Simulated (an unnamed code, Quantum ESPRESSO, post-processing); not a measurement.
Computed results, one entry a study.

```
! title: Ballistic transmission: 1 layers of graphene between Cu(111) leads, 3.2 Å off each face
! method: plane-wave DFT, LDA, GBRV ultrasoft pseudopotentials (and 3 further levels or steps)
! program: Quantum ESPRESSO 7.5, the unnamed code and post-processing
! settings of one run: cutoff 40 Ry, smearing, Marzari-Vanderbilt smearing, smearing width 0.01 Ry, SCF threshold 1.00e-7 Ry, gbrv-lda-1.5 potentials, 11×11×1 k-mesh, mpi ranks 4, pools 4, omp threads 1, 1 layers
! notes: the unnamed code finds a step of 28 meV across the lead’s period inside the junction cell: the lead is too short to be bulk-like, which bears on both codes. Points with over 2.5 times the mean carry 31 % of T, so the mean leans on few points, and the mesh was not tested. The geometry is as built, not relaxed, and the leads are short.
! conductance from T at the Fermi level, a cell (G₀ = 2e²/h): 0.0378 G₀
! conductance per area: 51.0 S/μm²
! lead channels per spin: 0.77
! the same conductance by the unnamed code: 0.0371 G₀
CELL_PARAMETERS angstrom
2.57387 0.00000 0.00000
1.28693 2.22904 0.00000
0.00000 0.00000 31.61866
ATOMIC_POSITIONS crystal
Cu 0.00000 0.00000 0.00000
Cu 0.33333 0.33333 0.06647
Cu 0.66667 0.66667 0.13293
Cu 0.00000 0.00000 0.19940
Cu 0.33333 0.33333 0.26586
Cu 0.66667 0.66667 0.33233
C 0.66667 0.66667 0.43353
C 0.00000 0.00000 0.43353
Cu 0.66667 0.66667 0.53474
Cu 0.00000 0.00000 0.60121
Cu 0.33333 0.33333 0.66767
Cu 0.66667 0.66667 0.73414
Cu 0.00000 0.00000 0.80060
Cu 0.33333 0.33333 0.86707
Cu 0.66667 0.66667 0.93353
```

Wall times in the study that this comes from, which may hold more runs than are used here (LDA, Cu13C2, 15 atoms), on shared hosts:

| program | run | k-mesh | cutoff | hardware | wall time |
| --- | --- | --- | --- | --- | --- |
| unnamed code | SCF and transmission | 11×11×1 | 420 eV | 4 threads of Arm Neoverse V2 | 20 s |

Each time is that of one step. Some steps read the files of earlier runs, which need not all be listed here.

[Logs are printed without paths, hosts, clocks, repeated set-up lines and the standing remarks that a program may print on its own settings, such as how far it seeks lower states.]

[Hosts, paths, dates, database ids (printed as entryN), source tags and the programs' standing remarks are cut or masked in the printed files.]

[Maps of the electrostatic potential energy from the unnamed code leave out the sawtooth potential of an applied field or a dipole correction, so their vacuum need not be flat; planar profiles and work functions include it.]
